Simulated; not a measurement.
# TiS2 (1H sheet): how robust is the cRPA U?

Wanted: the sensitivity and cost of U and J for TiS2 (1H sheet).

Calculated with an electronic-structure code; constrained RPA on PBE, plane waves, PAW.

### Step 1. The starting structure

The cell holds 3 atoms: 1 Ti and 2 S. Its edges and angles: a = 3.342 Å, b = 3.342 Å, c = 30.002 Å, α = 90.0°, β = 90.0°, γ = 120.0°. Vacuum lies along c.

The structure was relaxed with PBE. The structure was generated from a model, not taken from a measurement. The runs that relaxed it are not among those shown. The program's search for lower electronic states was switched off, so nothing shows that the state found is the lowest. The default PAW set here is soft_2. Its files were made with PBE. The Coulomb interaction is cut off across the vacuum.

### Step 2. Base: Ti d, bands c1 to c5, 6×6×1 mesh, medium accuracy

Constrained RPA screens the interaction with every transition except those inside the target bands, which a later many-body model would treat itself.

input.yaml reads:

```yaml
crystal:
  lattice:
    - [-2.89430591, 1.6710283, 0.0]
    - [0.0, -3.34205659, 0.0]
    - [0.0, 0.0, 30.0017365]
  atoms:
    - { symbol: Ti, position: [0.0, 0.0, 0.3131624804] }
    - { symbol: S, position: [0.3333333333, 0.6666666667, 0.363427911] }
    - { symbol: S, position: [0.3333333333, 0.6666666667, 0.2628970498] }
  periodic: [true, true, false]
kpoints:
  mp_grid: { grid: [12, 12, 1] }
hamiltonian:
  xc: pbe
scf:
  occupations: { method: gaussian, width: 0.08 }
  n_extra_bands: 19
  max_iter: 150
  lower_state_search: "off"
output:
  crpa:
    kmesh: [6, 6, 1]
    target_bands: [c1, c5]
    projections: [{ species: Ti, l: d, shell: 3 }]
  local_orbitals:
    kmesh: [12, 12, 1]
    orbitals: [{ species: Ti, l: d, shell: 3 }]
    window: { bands: [c1, c5] }
    seedname: lo
```

The run is started by

```
dft run input.yaml --threads 4 --pin off --max-ram 14745MiB --backend cpu --events-out ev --progress --plain --runs-dir out
```

Numbers of over 12 decimals in the logs are rounded to 6 here.

Output:

```text
scf.n_extra_bands = 19 over 12 filled bands (N_el = 24.0): the run solves 31 bands
Engine: dft, aarch64-unknown-linux-gnu
Pseudopotentials: kind: paw
Pseudopotential: Ti, paw, valence charge 12, recommended cutoff 420 eV (normal), Ti.paw
Pseudopotential: S, paw, valence charge 6, recommended cutoff 420 eV (normal), S.paw
Functional definition: PBE
  parameter kappa = 0.804
  parameter beta = 0.066725
  exchange = pbe_x(kappa = kappa, mu = beta*pi^2/3)
  correlation = pbe_c(beta = beta)
Crystal: 3 atoms, lattice volume = 290.205 Å³
Basis set: ecut = 420 eV, 5741 PW (Γ)
Bands: 31, of which v1, the nominal top of the filled ones, is band 12 counted from 1 (11 counted from 0)
Symmetry: 12 space group operations
Space group: P-6m2 (ITA 187), of the structure as read, at distance tolerance 6.6e-5 Å
k-points: 19 of 144 (time reversal used)
Non-local potential: Ti, projectors of the file, l = 0: 3, l = 1: 2, l = 2: 3, l = 3: 1
Non-local potential: S, projectors of the file, l = 0: 2, l = 1: 2, l = 2: 2
PAW form: soft (Blöchl's): semilocal exchange-correlation on the pseudo side does not see the compensation charge
PAW one-centre angular grid: Ti, 590 points (default); XC on 64 Gauss nodes
PAW one-centre angular grid: S, 110 points (default); XC on 64 Gauss nodes
Initial density: superposition of atomic densities (neutral atoms: chi_scale 0, normalization atom), corrected by the library's trained network
Initial wavefunctions: pseudopotential atomic-orbital guess
Functional: x = pbe(κ = 0.804, μ = 0.219515), c = pbe(β = 0.066725)
SCF iter   1: F=—  HF=-4307.259143 eV  |F-HF|=—  |Δ(HF+E_count)|=         —  Δρ=2.89e-3  dr2=4.80e-2  ethr=1.77e-3  ⟨swp⟩=10.7  Hψ=4613  notcnv=0  defer=125
preconditioner: auto → none  [insulator: Δε(μ)=0.829 eV  Ē_g=12.550 eV  σ=0.080 eV  W_gap=1.00  n_scr=16 (ndim 8)  ℏωp=8.7 eV  f_vac=0.769  D(μ)=0.00/eV (n_scr^D=0)  ε∞_Penn≈1.5]
SCF iter   2: F=—  HF=-4307.295843 eV  |F-HF|=—  |Δ(HF+E_count)|=   3.67e-2  Δρ=7.25e-3  dr2=3.55e-1  ethr=2.00e-4  ⟨swp⟩=3.7  Hψ=1115  notcnv=0  defer=263  recentre
SCF iter   3: F=—  HF=-4307.256823 eV  |F-HF|=—  |Δ(HF+E_count)|=   3.90e-2  Δρ=1.91e-3  dr2=1.47e-2  ethr=2.00e-4  ⟨swp⟩=2.4  Hψ=554  notcnv=0  defer=263
SCF iter   4: F=—  HF=-4307.257049 eV  |F-HF|=—  |Δ(HF+E_count)|=   2.26e-4  Δρ=8.23e-4  dr2=9.09e-4  ethr=6.13e-5  ⟨swp⟩=2.1  Hψ=502  notcnv=0  defer=262
SCF iter   5: F=—  HF=-4307.258059 eV  |F-HF|=—  |Δ(HF+E_count)|=   1.01e-3  Δρ=1.77e-4  dr2=1.48e-4  ethr=3.79e-6  ⟨swp⟩=3.1  Hψ=664  notcnv=0  defer=262
SCF iter   6: F=—  HF=-4307.258065 eV  |F-HF|=—  |Δ(HF+E_count)|=   5.95e-6  Δρ=7.52e-5  dr2=3.70e-5  ethr=6.15e-7  ⟨swp⟩=2.5  Hψ=546  notcnv=0  defer=262
SCF iter   7: F=—  HF=-4307.258062 eV  |F-HF|=—  |Δ(HF+E_count)|=   3.41e-6  Δρ=2.42e-5  dr2=3.95e-6  ethr=1.54e-7  ⟨swp⟩=1.7  Hψ=663  notcnv=0  defer=265
SCF iter   8: F=-4307.258062 eV  HF=-4307.258062 eV  |F-HF|=3.71e-8  |Δ(HF+E_count)|=   2.03e-8  Δρ=3.96e-6  dr2=5.92e-8  ethr=4.17e-10  ⟨swp⟩=18.2  Hψ=5938  notcnv=0
SCF 1 converged in 8 iterations: F = -4307.258062 eV  dr2 = 5.92e-8
[...]
NSCF: frozen V_eff on 22 k-points
NSCF: frozen V_eff on 7 k-points
[...]
cRPA screening: q 1/36
cRPA screening: q 2/36
cRPA screening: q 8/36 (q-point 3)
cRPA screening: q 14/36 (q-point 4)
cRPA screening: q 17/36 (q-point 8)
cRPA screening: q 23/36 (q-point 9)
cRPA screening: q 35/36 (q-point 15)
SCF converged after 8 iterations
Free energy (F): -4307.258062 eV
Harris-Foulkes:  -4307.258062 eV  (|F-HF|=3.71e-8)
Internal energy: -4307.258062 eV  (E = F + TS)
E sigma→0 (E₀):  -4307.258062 eV
Fermi energy:    -6.407707 eV
--- Per-component energies (eV) ---
  E_band       = -542.272677
  E_kinetic    = 485.241374
  E_local      = -34286.855929  (includes V_loc(G=0)·N_el)
  E_nonlocal   = 63.418327
  E_hartree    = 16836.116550
  E_xc         = -292.075762
  E_vxc        = -297.261179  (∫ρ·V_xc dr)
  E_paw        = -2247.138992  (= ΣΔE_a)
  E_vpaw       = -179.072606  (= ΣTr[D̂ρ^β])
  E_aug_tail   = 0.000131  (compensation charges beyond the density's cutoff)
  E_ewald      = 15134.036241
  E_smearing   = -0.000000  (= −TS)
  E_closure    = -0.000000  (closes the sum)
  Σ components = -4307.258062   (vs F -4307.258062, Δ=0.00e0)
--- Band table (eV; the first three rows and the last of 19) ---
  k-point 0: bands = [... 8 lower, -7.9605, -7.2027, -7.0067, -7.0067, -4.9706, -3.5380, -3.5380, -3.3010, ... 15 higher]
  k-point 1: bands = [... 8 lower, -7.9120, -7.5132, -7.1342, -6.8659, -5.0503, -3.6376, -3.4525, -3.4156, ... 15 higher]
  k-point 2: bands = [... 8 lower, -8.0500, -7.7800, -7.4395, -6.8615, -5.3194, -3.6827, -3.6589, -3.6116, ... 15 higher]
  k-point 18: bands = [... 8 lower, -9.8341, -9.2132, -8.6960, -7.2699, -5.4249, -4.4285, -3.2411, -3.0318, ... 15 higher]
  ° read free of the cell's end (the report's vacuum.weakly_bound_levels)
  °? not known for the slab's own: over its row's bound_up_to_ev there, or no deeper under its free states than its continued_xc_part_ev in size
--- cRPA (band scheme, projected local orbitals): target bands 13..17 (1-based), 5 Wannier function(s), 6×6×1 mesh, 34 bands' worth read of 39 solved, ecut_chi 136.0 eV, v(q+G=0) probe_charge, pair densities all_electron ---
  χ-basis size per q: N_G = 1019..1059
  window electrons = 0.0000, filled by tetrahedron_uncorrected; constrained ε̄⁻¹(q = 0, 0) head = 0.497372; min gauge Gram eig = 0.4626
  Kanamori averages over each shell's own Wannier functions (sites counted from 0, functions from 1):
    Site 0, 3D, 5 of 5 d orbitals (Wannier functions 1, 2, 3, 4, 5; wannier90's mr 1, 2, 3, 4, 5):
      screened: U = 2.4541 eV, U' = 1.8787 eV, J = 0.2685 eV
      screened d-shell averages: U_bar = F0 = 1.9937 eV, J_bar = 0.3836 eV
      screened, to within: U = 4.3e-3 eV, U' = 4.3e-3 eV, J = 3.6e-4 eV
      screened d-shell averages, to within: U_bar = 3.6e-3 eV, J_bar = 5.4e-4 eV
      bare: V = 12.5324 eV, V' = 11.6695 eV, J = 0.3972 eV
      bare d-shell averages: V_bar = F0 = 11.8420 eV, J_bar = 0.5698 eV
  Hermiticity witness max|P − P†| over intra, direct and exchange elements: 2.13e-14 eV (screened), 1.78e-15 eV (bare)
  Reality witness max|Im| over intra, direct and exchange elements: 1.47e-9 eV (screened), 1.30e-11 eV (bare)
```

Elapsed: 2.3 min, on 4 threads of Arm Neoverse V1, shared host; peak memory 1.8 GiB.

The column dr2 measures how far the density is from self-consistency, as an energy; F and HF (Harris–Foulkes) agree once it is small.

Numbers from this step:

```yaml
u: 2.454 eV
u_prime_inter_orbital: 1.879 eV
j: 0.2685 eV
bare_v: 12.53 eV
bare_j: 0.3972 eV
stated_bound_on_u: 0.004225 eV
u_over_bare_v: 0.1958
electrons_in_the_window: 0
head_of_the_constrained_inverse_dielectric_matrix: 0.4974
least_eigenvalue_of_the_projection_s_overlap: 0.4626
target_functions: 5
bands_in_the_sums: 34
r_m_s_miss_of_the_model_bands: 6.23e-4 eV
width_of_the_target_bands: 3.701 eV
weight_of_the_projected_orbitals_in_the_window: 0.6848
```

On the Ti d shell, screening brings the on-site interaction from 12.5 eV down to U = 2.45 eV.

### Step 3. Changed: 9×9×1 mesh

input.yaml, as its differences from that of step 2:

```diff
@@ -21,9 +21,4 @@
   crpa:
-    kmesh: [6, 6, 1]
+    kmesh: [9, 9, 1]
     target_bands: [c1, c5]
     projections: [{ species: Ti, l: d, shell: 3 }]
-  local_orbitals:
-    kmesh: [12, 12, 1]
-    orbitals: [{ species: Ti, l: d, shell: 3 }]
-    window: { bands: [c1, c5] }
-    seedname: lo
```

Output:

```text
[...]
Crystal: 3 atoms, lattice volume = 290.205 Å³
Basis set: ecut = 420 eV, 5741 PW (Γ)
Bands: 31, of which v1, the nominal top of the filled ones, is band 12 counted from 1 (11 counted from 0)
Symmetry: 12 space group operations
[...]
k-points: 19 of 144 (time reversal used)
[...]
SCF iter   1: F=—  HF=-4307.259143 eV  |F-HF|=—  |Δ(HF+E_count)|=         —  Δρ=2.89e-3  dr2=4.80e-2  ethr=1.77e-3  ⟨swp⟩=10.7  Hψ=4613  notcnv=0  defer=125
[...]
SCF iter   8: F=-4307.258062 eV  HF=-4307.258062 eV  |F-HF|=3.71e-8  |Δ(HF+E_count)|=   2.03e-8  Δρ=3.96e-6  dr2=5.92e-8  ethr=4.17e-10  ⟨swp⟩=18.2  Hψ=5938  notcnv=0
SCF 1 converged in 8 iterations: F = -4307.258062 eV  dr2 = 5.92e-8
[...]
NSCF: frozen V_eff on 12 k-points
[...]
cRPA screening: q 1/81
cRPA screening: q 2/81
cRPA screening: q 8/81 (q-point 3)
cRPA screening: q 14/81 (q-point 4)
[...]
Fermi energy:    -6.407707 eV
[...]
--- Band table (eV; the first three rows and the last of 19) ---
  k-point 0: bands = [... 8 lower, -7.9605, -7.2027, -7.0067, -7.0067, -4.9706, -3.5380, -3.5380, -3.3010, ... 15 higher]
  k-point 1: bands = [... 8 lower, -7.9120, -7.5132, -7.1342, -6.8659, -5.0503, -3.6376, -3.4525, -3.4156, ... 15 higher]
  k-point 2: bands = [... 8 lower, -8.0500, -7.7800, -7.4395, -6.8615, -5.3194, -3.6827, -3.6589, -3.6116, ... 15 higher]
  k-point 18: bands = [... 8 lower, -9.8341, -9.2132, -8.6960, -7.2699, -5.4249, -4.4285, -3.2411, -3.0318, ... 15 higher]
  ° read free of the cell's end (the report's vacuum.weakly_bound_levels)
[...]
χ-basis size per q: N_G = 1025..1059
[...]
screened: U = 2.4836 eV, U' = 1.9084 eV, J = 0.2684 eV
      screened d-shell averages: U_bar = F0 = 2.0235 eV, J_bar = 0.3835 eV
      screened, to within: U = 4.3e-3 eV, U' = 4.3e-3 eV, J = 3.5e-4 eV
      screened d-shell averages, to within: U_bar = 3.6e-3 eV, J_bar = 5.2e-4 eV
      bare: V = 12.5113 eV, V' = 11.6483 eV, J = 0.3971 eV
      bare d-shell averages: V_bar = F0 = 11.8209 eV, J_bar = 0.5697 eV
[...]
[key lines of the parts left out:]
SCF converged after 8 iterations
Free energy (F): -4307.258062 eV
```

Elapsed: 7.6 min, on 4 threads; peak memory 2 GiB; 30 min of CPU time.

This step gave:

```
U                                                 : 2.484 eV
U prime (inter-orbital)                           : 1.908 eV
J                                                 : 0.2684 eV
bare V                                            : 12.51 eV
bare J                                            : 0.3971 eV
stated bound on U                                 : 0.004250 eV
U over bare V                                     : 0.1985
electrons in the window                           : 0
head of the constrained inverse dielectric matrix : 0.5187
least eigenvalue of the projection's overlap      : 0.4626
target functions                                  : 5
bands in the sums                                 : 34
width of the target bands                         : 3.701 eV
weight of the projected orbitals in the window    : 0.6848
```

On the Ti d shell, screening brings the on-site interaction from 12.5 eV down to U = 2.48 eV.

### Step 4. Changed: 3×3×1 mesh

input.yaml, as its differences from that of step 3:

```diff
@@ -21,3 +21,3 @@
   crpa:
-    kmesh: [9, 9, 1]
+    kmesh: [3, 3, 1]
     target_bands: [c1, c5]
```

Output:

```text
[...]
Crystal: 3 atoms, lattice volume = 290.205 Å³
Basis set: ecut = 420 eV, 5741 PW (Γ)
Bands: 31, of which v1, the nominal top of the filled ones, is band 12 counted from 1 (11 counted from 0)
Symmetry: 12 space group operations
[...]
k-points: 19 of 144 (time reversal used)
[...]
χ-basis size per q: N_G = 1050..1059
[...]
screened: U = 2.3497 eV, U' = 1.7812 eV, J = 0.2627 eV
      screened d-shell averages: U_bar = F0 = 1.8949 eV, J_bar = 0.3764 eV
      screened, to within: U = 4.5e-3 eV, U' = 4.5e-3 eV, J = 4.2e-4 eV
      screened d-shell averages, to within: U_bar = 3.7e-3 eV, J_bar = 6.2e-4 eV
      bare: V = 12.6021 eV, V' = 11.7399 eV, J = 0.3927 eV
      bare d-shell averages: V_bar = F0 = 11.9124 eV, J_bar = 0.5651 eV
[...]
[key lines of the parts left out:]
SCF converged after 8 iterations
Free energy (F): -4307.258062 eV
Fermi energy:    -6.407707 eV
```

The job ended after 46 s (4 threads; peak memory 1.6 GiB).

Numbers from this step:

- U: 2.350 eV
- U prime (inter-orbital): 1.781 eV
- J: 0.2627 eV
- bare V: 12.60 eV
- bare J: 0.3927 eV
- stated bound on U: 0.004460 eV
- U over bare V: 0.1865
- electrons in the window: 0
- head of the constrained inverse dielectric matrix: 0.4634
- least eigenvalue of the projection's overlap: 0.4626
- target functions: 5
- bands in the sums: 34
- width of the target bands: 3.701 eV
- weight of the projected orbitals in the window: 0.6848

On the Ti d shell, screening brings the on-site interaction from 12.6 eV down to U = 2.35 eV.

### Step 5. Changed: smooth pair densities

input.yaml, as its differences from that of step 4:

```diff
@@ -21,4 +21,5 @@
   crpa:
-    kmesh: [3, 3, 1]
+    kmesh: [6, 6, 1]
     target_bands: [c1, c5]
     projections: [{ species: Ti, l: d, shell: 3 }]
+    pair_densities: pseudo
```

Output:

```text
[...]
Crystal: 3 atoms, lattice volume = 290.205 Å³
Basis set: ecut = 420 eV, 5741 PW (Γ)
Bands: 31, of which v1, the nominal top of the filled ones, is band 12 counted from 1 (11 counted from 0)
Symmetry: 12 space group operations
[...]
k-points: 19 of 144 (time reversal used)
[...]
screened, to within: U = 4.4e-3 eV, U' = 4.4e-3 eV, J = 1.9e-4 eV
      screened d-shell averages, to within: U_bar = 4.1e-3 eV, J_bar = 2.9e-4 eV
      screened, sum over states alone: U = 2.6336 eV, U' = 1.9300 eV, J = 0.3356 eV
      screened d-shell averages, sum over states alone: U_bar = F0 = 2.0707 eV, J_bar = 0.4763 eV
      bare: V = 12.5324 eV, V' = 11.6695 eV, J = 0.3972 eV
      bare d-shell averages: V_bar = F0 = 11.8420 eV, J_bar = 0.5698 eV
[...]
[key lines of the parts left out:]
SCF converged after 8 iterations
Free energy (F): -4307.258062 eV
Fermi energy:    -6.407707 eV
```

The job ended after 2.2 min (4 threads; peak memory 1.7 GiB; 8.4 min of CPU time).

Numbers from this step:

```
U                                                 : 2.463 eV
U prime (inter-orbital)                           : 1.877 eV
J                                                 : 0.2735 eV
bare V                                            : 12.53 eV
bare J                                            : 0.3972 eV
stated bound on U                                 : 0.004395 eV
U over bare V                                     : 0.1966
electrons in the window                           : 0
head of the constrained inverse dielectric matrix : 0.4974
least eigenvalue of the projection's overlap      : 0.4626
target functions                                  : 5
bands in the sums                                 : 34
width of the target bands                         : 3.701 eV
weight of the projected orbitals in the window    : 0.6848
```

On the Ti d shell, screening brings the on-site interaction from 12.5 eV down to U = 2.46 eV.

### Step 6. Changed: sums over states

input.yaml, as its differences from that of step 5:

```diff
@@ -24,2 +24,4 @@
     projections: [{ species: Ti, l: d, shell: 3 }]
-    pair_densities: pseudo
+    accuracy: sum_over_states
+    n_empty_bands: 48
+    ecut_chi: 250
```

Output:

```text
[...]
Crystal: 3 atoms, lattice volume = 290.205 Å³
Basis set: ecut = 420 eV, 5741 PW (Γ)
Bands: 31, of which v1, the nominal top of the filled ones, is band 12 counted from 1 (11 counted from 0)
Symmetry: 12 space group operations
[...]
k-points: 19 of 144 (time reversal used)
[...]
χ-basis size per q: N_G = 2592..2675
[...]
U and J over all bands: no bound (output.crpa.accuracy: sum_over_states); those below are of the sums over the bands read on the sphere of ecut_chi, with what the atoms add
[...]
screened: U = 2.5465 eV, U' = 1.9098 eV, J = 0.3004 eV
      screened d-shell averages: U_bar = F0 = 2.0371 eV, J_bar = 0.4278 eV
      bare: V = 12.5324 eV, V' = 11.6695 eV, J = 0.3972 eV
      bare d-shell averages: V_bar = F0 = 11.8420 eV, J_bar = 0.5698 eV
[...]
[key lines of the parts left out:]
SCF converged after 8 iterations
Free energy (F): -4307.258062 eV
Fermi energy:    -6.407707 eV
```

The job ended after 53 s (4 threads; peak memory 1.1 GiB; 3.3 min of CPU time).

This variant gives U = 2.55 eV against 2.45 eV. It is a finite sum over empty states with no bound on its error and stays out of the table below.

[end of part 1 of 2]

[Paths, hosts, dates, memory and timing lines, banners, echoed tables and standing remarks are left out of the program output.]

[Logs are printed without paths, hosts, clocks, repeated set-up lines and the standing remarks that a program may print on its own settings, such as how far it seeks lower states.]

[Runs of the session that timed out or met a known fault of the program may be left out.]

[Hosts, paths, dates, database ids (printed as entryN), source tags and the programs' standing remarks are cut or masked in the printed files.]
